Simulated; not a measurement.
# Rock-salt NbC, an end member of the NbC–TaC series (64 atoms): cheaper and dearer calculations compared

One fixed geometry of rock-salt NbC, an end member of the NbC–TaC series (64 atoms) is solved on a ladder of settings.

Method: Kohn-Sham DFT, PBE, PAW (set soft_2), plane waves.

## (1) Set-up

The cell holds 64 atoms: 32 Nb and 32 C. Cell: a = 8.940 Å, b = 8.940 Å, c = 8.940 Å, α = 90.0°, β = 90.0°, γ = 90.0°. It derives from NbC (rock-salt), repeated 2×2×2. Rock-salt NbC, 2 x 2 x 2 conventional cells, 0 of 32 Nb sites given to Ta at random (x = 0.000), lattice by Vegard's rule (a = 4.47 Å); every coordinate displaced by a Gaussian of 0.05 Å.

## (2) Plane-wave single point

The first run fixes the reference, at a cutoff of 420 eV.

The input, input.yaml:

```yaml
crystal:
  lattice:
    - [8.94, 0.0, 0.0]
    - [0.0, 8.94, 0.0]
    - [0.0, 0.0, 8.94]
  atoms:
    - { symbol: Nb, position: [0.00079, 0.9917, 0.00206] }
    - { symbol: C, position: [0.2454, 0.00787, 0.0042] }
    - { symbol: Nb, position: [0.99612, 0.24707, 0.24269] }
    - { symbol: C, position: [0.2452, 0.25739, 0.24955] }
    - { symbol: Nb, position: [0.25506, 0.00743, 0.2574] }
    - { symbol: C, position: [0.99832, 0.00239, 0.24621] }
    - { symbol: Nb, position: [0.25565, 0.25473, 0.00322] }
    - { symbol: C, position: [0.9947, 0.25266, 0.99111] }
    - { symbol: Nb, position: [0.99968, 0.00247, 0.50489] }
    - { symbol: C, position: [0.2541, 0.99407, 0.48944] }
    - { symbol: Nb, position: [0.99693, 0.25083, 0.75486] }
    - { symbol: C, position: [0.25577, 0.2575, 0.75269] }
    - { symbol: Nb, position: [0.24077, 0.99682, 0.74691] }
    - { symbol: C, position: [0.99603, 0.01208, 0.74736] }
    - { symbol: Nb, position: [0.24509, 0.24406, 0.50251] }
    - { symbol: C, position: [0.01191, 0.2456, 0.50925] }
    - { symbol: Nb, position: [0.99185, 0.50168, 0.99492] }
    - { symbol: C, position: [0.25085, 0.50567, 0.00067] }
    - { symbol: Nb, position: [0.99416, 0.75486, 0.24569] }
    - { symbol: C, position: [0.25363, 0.74825, 0.24609] }
    - { symbol: Nb, position: [0.25123, 0.49232, 0.24633] }
    - { symbol: C, position: [0.99997, 0.48979, 0.25312] }
    - { symbol: Nb, position: [0.24993, 0.7473, 0.9934] }
    - { symbol: C, position: [0.0029, 0.74149, 0.99702] }
    - { symbol: Nb, position: [0.00849, 0.50081, 0.50126] }
    - { symbol: C, position: [0.24273, 0.49476, 0.4935] }
    - { symbol: Nb, position: [0.00323, 0.75009, 0.74334] }
    - { symbol: C, position: [0.25125, 0.74512, 0.75827] }
    - { symbol: Nb, position: [0.25275, 0.50721, 0.74933] }
    - { symbol: C, position: [0.99811, 0.50711, 0.7542] }
    - { symbol: Nb, position: [0.2425, 0.75792, 0.50433] }
    - { symbol: C, position: [0.00462, 0.76089, 0.50465] }
    - { symbol: Nb, position: [0.49837, 0.00623, 0.00525] }
    - { symbol: C, position: [0.74071, 0.99174, 0.00631] }
    - { symbol: Nb, position: [0.49388, 0.25317, 0.25542] }
    - { symbol: C, position: [0.74913, 0.24748, 0.2546] }
    - { symbol: Nb, position: [0.74508, 0.00089, 0.25383] }
    - { symbol: C, position: [0.49453, 0.00139, 0.25524] }
    - { symbol: Nb, position: [0.7492, 0.24148, 0.99647] }
    - { symbol: C, position: [0.49501, 0.25554, 0.99987] }
    - { symbol: Nb, position: [0.49774, 0.99363, 0.50331] }
    - { symbol: C, position: [0.75247, 0.99206, 0.49956] }
    - { symbol: Nb, position: [0.4944, 0.25678, 0.75257] }
    - { symbol: C, position: [0.75035, 0.25529, 0.7482] }
    - { symbol: Nb, position: [0.74122, 0.99467, 0.74688] }
    - { symbol: C, position: [0.49935, 0.99713, 0.75485] }
    - { symbol: Nb, position: [0.74899, 0.25285, 0.49728] }
    - { symbol: C, position: [0.5023, 0.25377, 0.50146] }
    - { symbol: Nb, position: [0.50868, 0.50222, 0.00471] }
    - { symbol: C, position: [0.74102, 0.48527, 0.0075] }
    - { symbol: Nb, position: [0.50317, 0.74432, 0.26806] }
    - { symbol: C, position: [0.74579, 0.74502, 0.2465] }
    - { symbol: Nb, position: [0.74975, 0.49947, 0.24165] }
    - { symbol: C, position: [0.50234, 0.50027, 0.25636] }
    - { symbol: Nb, position: [0.74758, 0.74732, 0.99533] }
    - { symbol: C, position: [0.49941, 0.74183, 0.00029] }
    - { symbol: Nb, position: [0.5023, 0.49758, 0.49799] }
    - { symbol: C, position: [0.74754, 0.49309, 0.49615] }
    - { symbol: Nb, position: [0.49934, 0.75722, 0.74668] }
    - { symbol: C, position: [0.74869, 0.75263, 0.75438] }
    - { symbol: Nb, position: [0.76076, 0.50755, 0.75688] }
    - { symbol: C, position: [0.50018, 0.49844, 0.75583] }
    - { symbol: Nb, position: [0.7574, 0.74431, 0.49249] }
    - { symbol: C, position: [0.49029, 0.75464, 0.49905] }
kpoints:
  mp_grid: { grid: [2, 2, 2] }
hamiltonian:
  xc: pbe
scf:
  occupations: { method: gaussian, width: 0.05 }
output:
  forces: true
  stress: true
  populations: true
  dos:
    method: { smearing: { sigma: 0.1 } }
    de: 0.1
    projected: { site_lists: { C: [C], Nb: [Nb] } }
  eigenvalues: true
  write_density: true
  write_potential: true
  volumetric_format: npy
```

On the command line:

```
$ dft run input.yaml --threads 4 --pin off --max-ram 8192MiB --backend cpu --events-out ev --progress --plain --runs-dir out
```

Numbers of over 12 decimals in the logs are rounded to 6 here.

Output:

```text
Engine: dft, aarch64-unknown-linux-gnu
Pseudopotentials: kind: paw
Pseudopotential: Nb, paw, valence charge 13, recommended cutoff 420 eV (normal), Nb.paw
Pseudopotential: C, paw, valence charge 4, recommended cutoff 420 eV (normal), C.paw
[... 5 lines on functional and potentials left out ...]
Crystal: 64 atoms, lattice volume = 714.517 Å³
Basis set: ecut = 420 eV, 13949 PW (Γ), exchange–correlation on 120×120×120 points (8 copies of the dense FFT grid, shifted against one another)
Bands: 336, of which v1, the nominal top of the filled ones, is band 272 counted from 1 (271 counted from 0)
Symmetry: 1 space group operations
Space group: P1 (ITA 1), of the structure as read, at distance tolerance 8.9e-5 Å
k-points: 8
[... 5 lines on functional and potentials left out ...]
Initial density: superposition of atomic densities (neutral atoms: chi_scale 0, normalization atom), corrected by the library's trained network
Initial wavefunctions: pseudopotential atomic-orbital guess
Functional: x = pbe(κ = 0.804, μ = 0.219515), c = pbe(β = 0.066725)
SCF iter   1: F=—  HF=-153734.242547 eV  |F-HF|=—  |Δ(HF+E_count)|=         —  Δρ=7.46e-3  dr2=6.25e-1  ethr=1.77e-3  ⟨swp⟩=4.4  Hψ=9731  notcnv=0  defer=120
preconditioner: auto → Kerker (q_TF=auto, 2.607 Å⁻¹)  [metal: Δε(μ)=0.017 eV  Ē_g=7.393 eV  σ=0.050 eV  W_gap=0.19  n_scr=202 (ndim 8)  ℏωp=23.6 eV  f_vac=0.000  D(μ)=23.47/eV (n_scr^D=178)]
SCF iter   2: F=—  HF=-153734.142685 eV  |F-HF|=—  |Δ(HF+E_count)|=   9.99e-2  Δρ=3.34e-3  dr2=1.43e-1  ethr=1.15e-4  ⟨swp⟩=1.2  Hψ=3098  notcnv=0  defer=136
SCF iter   3: F=—  HF=-153734.118552 eV  |F-HF|=—  |Δ(HF+E_count)|=   2.41e-2  Δρ=6.78e-4  dr2=7.54e-3  ethr=2.62e-5  ⟨swp⟩=2.0  Hψ=3164  notcnv=0  defer=136
SCF iter   4: F=—  HF=-153734.117862 eV  |F-HF|=—  |Δ(HF+E_count)|=   6.90e-4  Δρ=1.87e-4  dr2=4.27e-4  ethr=1.39e-6  ⟨swp⟩=2.0  Hψ=3152  notcnv=0  defer=136
SCF iter   5: F=—  HF=-153734.117774 eV  |F-HF|=—  |Δ(HF+E_count)|=   8.78e-5  Δρ=3.65e-5  dr2=2.92e-5  ethr=7.85e-8  ⟨swp⟩=2.0  Hψ=3372  notcnv=0  defer=136
SCF iter   6: F=—  HF=-153734.117670 eV  |F-HF|=—  |Δ(HF+E_count)|=   1.04e-4  Δρ=1.09e-5  dr2=6.53e-7  ethr=5.36e-9  ⟨swp⟩=3.0  Hψ=4631  notcnv=0  defer=330
SCF iter   7: F=-153734.117670 eV  HF=-153734.117670 eV  |F-HF|=2.48e-8  |Δ(HF+E_count)|=   7.88e-8  Δρ=2.39e-6  dr2=4.58e-8  ethr=1.84e-11  ⟨swp⟩=13.6  Hψ=17930  notcnv=0
SCF 1 converged in 7 iterations: F = -153734.117670 eV  dr2 = 4.58e-8
  greatest PAW one-centre occupation: 0.998 electrons in one spin orbital (limit 2), on the Nb atom at site 10 (counted from 0), in its partial waves of l = 0
SCF converged after 7 iterations
Free energy (F): -153734.117670 eV
Harris-Foulkes:  -153734.117670 eV  (|F-HF|=2.48e-8)
Internal energy: -153734.079967 eV  (E = F + TS)
E sigma→0 (E₀):  -153734.098819 eV
Entropy (-TS):   -0.037702 eV (-0.589 meV/atom)
Fermi energy:    18.558732 eV
--- Per-component energies (eV) ---
  E_band       = -1062.667449
  E_kinetic    = 15528.261684
  E_local      = -22590.939886  (includes V_loc(G=0)·N_el)
  E_nonlocal   = 4603.160758
  E_hartree    = 6897.895539
  E_xc         = -7211.892180
  E_vxc        = -8797.457708  (∫ρ·V_xc dr)
  E_paw        = -101484.082117  (= ΣΔE_a)
  E_vpaw       = -3601.489186  (= ΣTr[D̂ρ^β])
  E_aug_tail   = 0.000426  (compensation charges beyond the density's cutoff)
  E_ewald      = -49476.484193
  E_smearing   = -0.037702  (= −TS)
  E_closure    = -0.000000  (closes the sum)
  Σ components = -153734.117670   (vs F -153734.117670, Δ=0.00e0)
--- Forces (eV/Å), atoms counted from 1 ---
  atom   1  Nb    -0.42030337     0.45650151    -0.46453692
  atom   2  C      0.21520291    -0.71804969    -0.45702673
  atom   3  Nb     0.61921831    -0.31956836     0.13072262
  atom   4  C      0.12458618    -1.21467431     0.35436399
  atom   5  Nb    -0.63018052    -0.16827396    -1.34414500
  atom   6  C     -0.01286277    -0.43334370     0.40297945
  atom   7  Nb    -0.81499145    -0.02704960    -0.39757721
  atom   8  C      0.54196666    -0.58789328     1.33418707
  atom   9  Nb     0.18896040     0.04787672    -0.85812347
  atom  10  C     -0.74884832     0.91895639     1.84922666
  atom  11  Nb     0.41125223     0.63189224    -0.17802930
  atom  12  C     -0.93914607    -0.73026371    -0.17619495
  atom  13  Nb     1.38348485     0.24131059     0.08840826
  atom  14  C     -0.17698116    -1.32122602     0.49174970
[...]
atom  63  Nb    -0.44106254    -0.10092950     1.08894728
  atom  64  C      1.20217642    -0.93342124     0.93983253
  max |Σ_I F_I| component: 1.80e-5 eV/Å
--- Stress (GPa, compression-positive) ---
        5.326151      -0.086518      -0.079456
       -0.086518       5.588165       0.233923
       -0.079456       0.233923       5.560748
  P = ⅓ Tr σ = 5.4917 GPa (54.917 kbar)
--- Band table (eV; the first three rows and the last of 8) ---
  k-point 0: bands = ["-36.9803", "-36.9390", "-36.9201", "-36.9147", [... 320 levels ...], "21.3568", "21.4196", "21.4452", "21.4953", "21.5455", "21.5549", "21.5794", "21.5848", "21.6125", "21.6359", "21.6583", "21.6666"]
[...]
--- Löwdin populations: 64 sites ---
  site symbol       q [e]
     0     Nb     12.3069
     1      C      4.6715
     2     Nb     12.2909
[...]
63      C      4.6284
  spilling = 0.002799 (of n_electrons = 544.000000)
```

It took 86 s on 4 threads of Arm Neoverse V2, shared host; peak memory 5.1 GiB; 5.7 min of CPU time.

The run gave:

```yaml
free_energy: -153734.1177 eV
free_energy_per_atom: -2402.0956 eV/atom
scf_cycles: 7
pressure: 5.492 GPa
r_m_s_force_component: 0.7019 eV/Å
longest_force: 2.381 eV/Å
fermi_energy: 18.56 eV
levels_partly_filled_by_over_2_per_cent: 19
spilling_of_the_projection: 0.002799
```

The r.m.s. force component of 0.70 eV/Å and the pressure of 5.5 GPa set the scale for the differences below.

## (3) Functional RPBE

This functional strengthens the gradient correction of exchange, which tends to weaken binding against PBE.

This step: Kohn-Sham DFT, RPBE, PAW (set soft_2), plane waves.

input.yaml, the sections that differ from step 2:

```yaml
hamiltonian:
  xc: rpbe
output:
  forces: true
  stress: true
  populations: intrinsic
  dos:
    method: { smearing: { sigma: 0.1 } }
    de: 0.1
    projected: { site_lists: { C: [C], Nb: [Nb] } }
  eigenvalues: true
# crystal, kpoints, scf: as in step 2
```

Output:

```text
[...]
Crystal: 64 atoms, lattice volume = 714.517 Å³
Basis set: ecut = 420 eV, 13949 PW (Γ), exchange–correlation on 120×120×120 points (8 copies of the dense FFT grid, shifted against one another)
Bands: 336, of which v1, the nominal top of the filled ones, is band 272 counted from 1 (271 counted from 0)
Symmetry: 1 space group operations
[...]
k-points: 8
[...]
SCF iter   1: F=—  HF=-153994.070286 eV  |F-HF|=—  |Δ(HF+E_count)|=         —  Δρ=6.19e-3  dr2=4.47e-1  ethr=1.77e-3  ⟨swp⟩=4.5  Hψ=9818  notcnv=0  defer=123
[...]
SCF iter   6: F=—  HF=-153993.998707 eV  |F-HF|=—  |Δ(HF+E_count)|=   1.22e-4  Δρ=1.03e-5  dr2=5.80e-7  ethr=2.90e-9  ⟨swp⟩=2.1  Hψ=4571  notcnv=0  defer=332
SCF iter   7: F=-153993.998707 eV  HF=-153993.998707 eV  |F-HF|=1.12e-8  |Δ(HF+E_count)|=   1.68e-7  Δρ=1.69e-6  dr2=2.56e-8  ethr=1.84e-11  ⟨swp⟩=9.5  Hψ=10664  notcnv=0
SCF 1 converged in 7 iterations: F = -153993.998707 eV  dr2 = 2.56e-8
[...]
SCF converged after 7 iterations
Free energy (F): -153993.998707 eV
[...]
Internal energy: -153993.960860 eV  (E = F + TS)
E sigma→0 (E₀):  -153993.979784 eV
Entropy (-TS):   -0.037847 eV (-0.591 meV/atom)
Fermi energy:    18.649962 eV
[...]
Σ components = -153993.998707   (vs F -153993.998707, Δ=0.00e0)
--- Forces (eV/Å), atoms counted from 1 ---
  atom   1  Nb    -0.42750511     0.45711618    -0.47086757
  atom   2  C      0.21521099    -0.72230401    -0.45993159
  atom   3  Nb     0.61945296    -0.32422926     0.13281386
  atom   4  C      0.12055389    -1.22169191     0.35813520
[...]
atom  64  C      1.21007761    -0.94419715     0.95123587
  max |Σ_I F_I| component: 1.09e-5 eV/Å
--- Stress (GPa, compression-positive) ---
        9.123428      -0.086537      -0.081110
       -0.086537       9.387560       0.233832
       -0.081110       0.233832       9.355965
  P = ⅓ Tr σ = 9.2890 GPa (92.890 kbar)
--- Band table (eV; the first three rows and the last of 8) ---
[...]
--- intrinsic populations: 64 sites ---
  site symbol       q [e]
     0     Nb     12.3270
     1      C      4.7005
     2     Nb     12.3101
[...]
63      C      4.6547
  spilling = -0.000000 (of n_electrons = 544.000000)
```

Wall time 81 s (4 threads); peak memory 5.1 GiB.

Forces differ from the reference by 7.0 meV/Å r.m.s., 1.00 % of their size; the pressure by +3.8 GPa.

## (4) Norm-conserving potentials (1116 eV)

The potentials are swapped, which tests an error that a higher cutoff doesn't remove. Both sets freeze the same number of core electrons. Besides, the cutoff goes from 420 to 1116 eV.

This step: Kohn-Sham DFT, PBE, norm-conserving pseudopotentials, plane waves.

Edit input.yaml of step 3 so:

```diff
@@ -10,3 +10,4 @@
 hamiltonian:
-  xc: rpbe
+  xc: pbe
+  pseudopotentials: { kind: nc }
 scf:
@@ -16,3 +17,3 @@
   stress: true
-  populations: intrinsic
+  populations: true
   dos:
```

Output:

```text
[...]
Crystal: 64 atoms, lattice volume = 714.517 Å³
Basis set: ecut = 1115.666836 eV, 60269 PW (Γ), exchange–correlation on 200×200×200 points (8 copies of the dense FFT grid, shifted against one another)
Bands: 336, of which v1, the nominal top of the filled ones, is band 272 counted from 1 (271 counted from 0)
Symmetry: 1 space group operations
[...]
k-points: 8
[...]
SCF iter   1: F=—  HF=-63151.834198 eV  |F-HF|=—  |Δ(HF+E_count)|=         —  Δρ=1.70e-1  dr2=2.95e2  ethr=3.10e-3  ⟨swp⟩=6.0  Hψ=10322  notcnv=0
[...]
SCF iter  10: F=—  HF=-63078.128574 eV  |F-HF|=—  |Δ(HF+E_count)|=   2.49e-7  Δρ=3.30e-6  dr2=1.01e-7  ethr=1.84e-11  ⟨swp⟩=17.9  Hψ=19515  notcnv=0
SCF iter  11: F=-63078.128574 eV  HF=-63078.128574 eV  |F-HF|=1.14e-8  |Δ(HF+E_count)|=   1.04e-8  Δρ=1.14e-6  dr2=1.65e-8  ethr=1.84e-11  ⟨swp⟩=4.9  Hψ=8236  notcnv=0
SCF 1 converged in 11 iterations: F = -63078.128574 eV  dr2 = 1.65e-8
SCF converged after 11 iterations
Free energy (F): -63078.128574 eV
[...]
Internal energy: -63078.090850 eV  (E = F + TS)
E sigma→0 (E₀):  -63078.109712 eV
Entropy (-TS):   -0.037724 eV (-0.589 meV/atom)
Fermi energy:    18.736549 eV
[...]
Σ components = -63078.128574   (vs F -63078.128574, Δ=0.00e0)
--- Forces (eV/Å), atoms counted from 1 ---
  atom   1  Nb    -0.42081603     0.45695654    -0.46586451
  atom   2  C      0.21587934    -0.71860184    -0.45720511
  atom   3  Nb     0.61959296    -0.32015527     0.13133120
  atom   4  C      0.12553475    -1.21665664     0.35453266
[...]
atom  64  C      1.20349089    -0.93479236     0.94178598
  max |Σ_I F_I| component: 1.18e-5 eV/Å
--- Stress (GPa, compression-positive) ---
        5.346498      -0.085973      -0.079507
       -0.085973       5.609639       0.233956
       -0.079507       0.233956       5.580848
  P = ⅓ Tr σ = 5.5123 GPa (55.123 kbar)
--- Band table (eV; the first three rows and the last of 8) ---
[...]
--- Löwdin populations: 64 sites ---
  site symbol       q [e]
     0     Nb     12.3064
     1      C      4.6747
     2     Nb     12.2907
[...]
63      C      4.6315
  spilling = 0.002619 (of n_electrons = 544.000000)
```

The job ended after 6.1 min (4 threads; peak memory 6.7 GiB).

The program notes that it cut back its work space to fit the memory limit.

Forces differ from the reference by 1.0 meV/Å r.m.s., 0.15 % of their size; the pressure by +0.021 GPa. It took 6.1 min and 11 cycles; the reference's time can't be set against it, since the two runs asked for unlike analyses.

## (5) Functional revPBE

This functional strengthens the gradient correction of exchange, which tends to weaken binding against PBE.

This step: Kohn-Sham DFT, revPBE, PAW (set soft_2), plane waves.

Edit input.yaml of step 4 so:

```diff
@@ -10,4 +10,3 @@
 hamiltonian:
-  xc: pbe
-  pseudopotentials: { kind: nc }
+  xc: revpbe
 scf:
```

Output:

```text
[...]
Crystal: 64 atoms, lattice volume = 714.517 Å³
Basis set: ecut = 420 eV, 13949 PW (Γ), exchange–correlation on 120×120×120 points (8 copies of the dense FFT grid, shifted against one another)
Bands: 336, of which v1, the nominal top of the filled ones, is band 272 counted from 1 (271 counted from 0)
Symmetry: 1 space group operations
[...]
k-points: 8
[...]
SCF iter   1: F=—  HF=-153919.773939 eV  |F-HF|=—  |Δ(HF+E_count)|=         —  Δρ=6.19e-3  dr2=4.59e-1  ethr=1.77e-3  ⟨swp⟩=4.5  Hψ=9788  notcnv=0  defer=123
[...]
SCF iter   6: F=—  HF=-153919.695921 eV  |F-HF|=—  |Δ(HF+E_count)|=   1.21e-4  Δρ=1.00e-5  dr2=5.57e-7  ethr=3.13e-9  ⟨swp⟩=2.0  Hψ=4419  notcnv=0  defer=332
SCF iter   7: F=-153919.695921 eV  HF=-153919.695921 eV  |F-HF|=1.15e-8  |Δ(HF+E_count)|=   1.39e-7  Δρ=1.70e-6  dr2=2.56e-8  ethr=1.84e-11  ⟨swp⟩=9.5  Hψ=10656  notcnv=0
SCF 1 converged in 7 iterations: F = -153919.695921 eV  dr2 = 2.56e-8
[...]
SCF converged after 7 iterations
Free energy (F): -153919.695921 eV
[...]
Internal energy: -153919.657984 eV  (E = F + TS)
E sigma→0 (E₀):  -153919.676953 eV
Entropy (-TS):   -0.037938 eV (-0.593 meV/atom)
Fermi energy:    18.625788 eV
[...]
Σ components = -153919.695921   (vs F -153919.695921, Δ=0.00e0)
--- Forces (eV/Å), atoms counted from 1 ---
  atom   1  Nb    -0.42590813     0.45699833    -0.46956049
  atom   2  C      0.21537345    -0.72130253    -0.45900758
  atom   3  Nb     0.61937384    -0.32339873     0.13238867
  atom   4  C      0.12155419    -1.21994009     0.35726021
[...]
atom  64  C      1.20809831    -0.94169322     0.94857635
  max |Σ_I F_I| component: 1.03e-5 eV/Å
--- Stress (GPa, compression-positive) ---
        8.096763      -0.086977      -0.080016
       -0.086977       8.361053       0.234502
       -0.080016       0.234502       8.329123
  P = ⅓ Tr σ = 8.2623 GPa (82.623 kbar)
--- Band table (eV; the first three rows and the last of 8) ---
[...]
--- Löwdin populations: 64 sites ---
  site symbol       q [e]
     0     Nb     12.3067
     1      C      4.6715
     2     Nb     12.2907
[...]
63      C      4.6279
  spilling = 0.002823 (of n_electrons = 544.000000)
```

It took 78 s on 4 threads; peak memory 5.1 GiB.

Forces differ from the reference by 5.3 meV/Å r.m.s., 0.75 % of their size; the pressure by +2.8 GPa.

[end of part 1 of 2]

[Logs are printed without paths, hosts, clocks, repeated set-up lines and the standing remarks that a program may print on its own settings, such as how far it seeks lower states.]

[Hosts, paths, dates, database ids (printed as entryN), source tags and the programs' standing remarks are cut or masked in the printed files.]
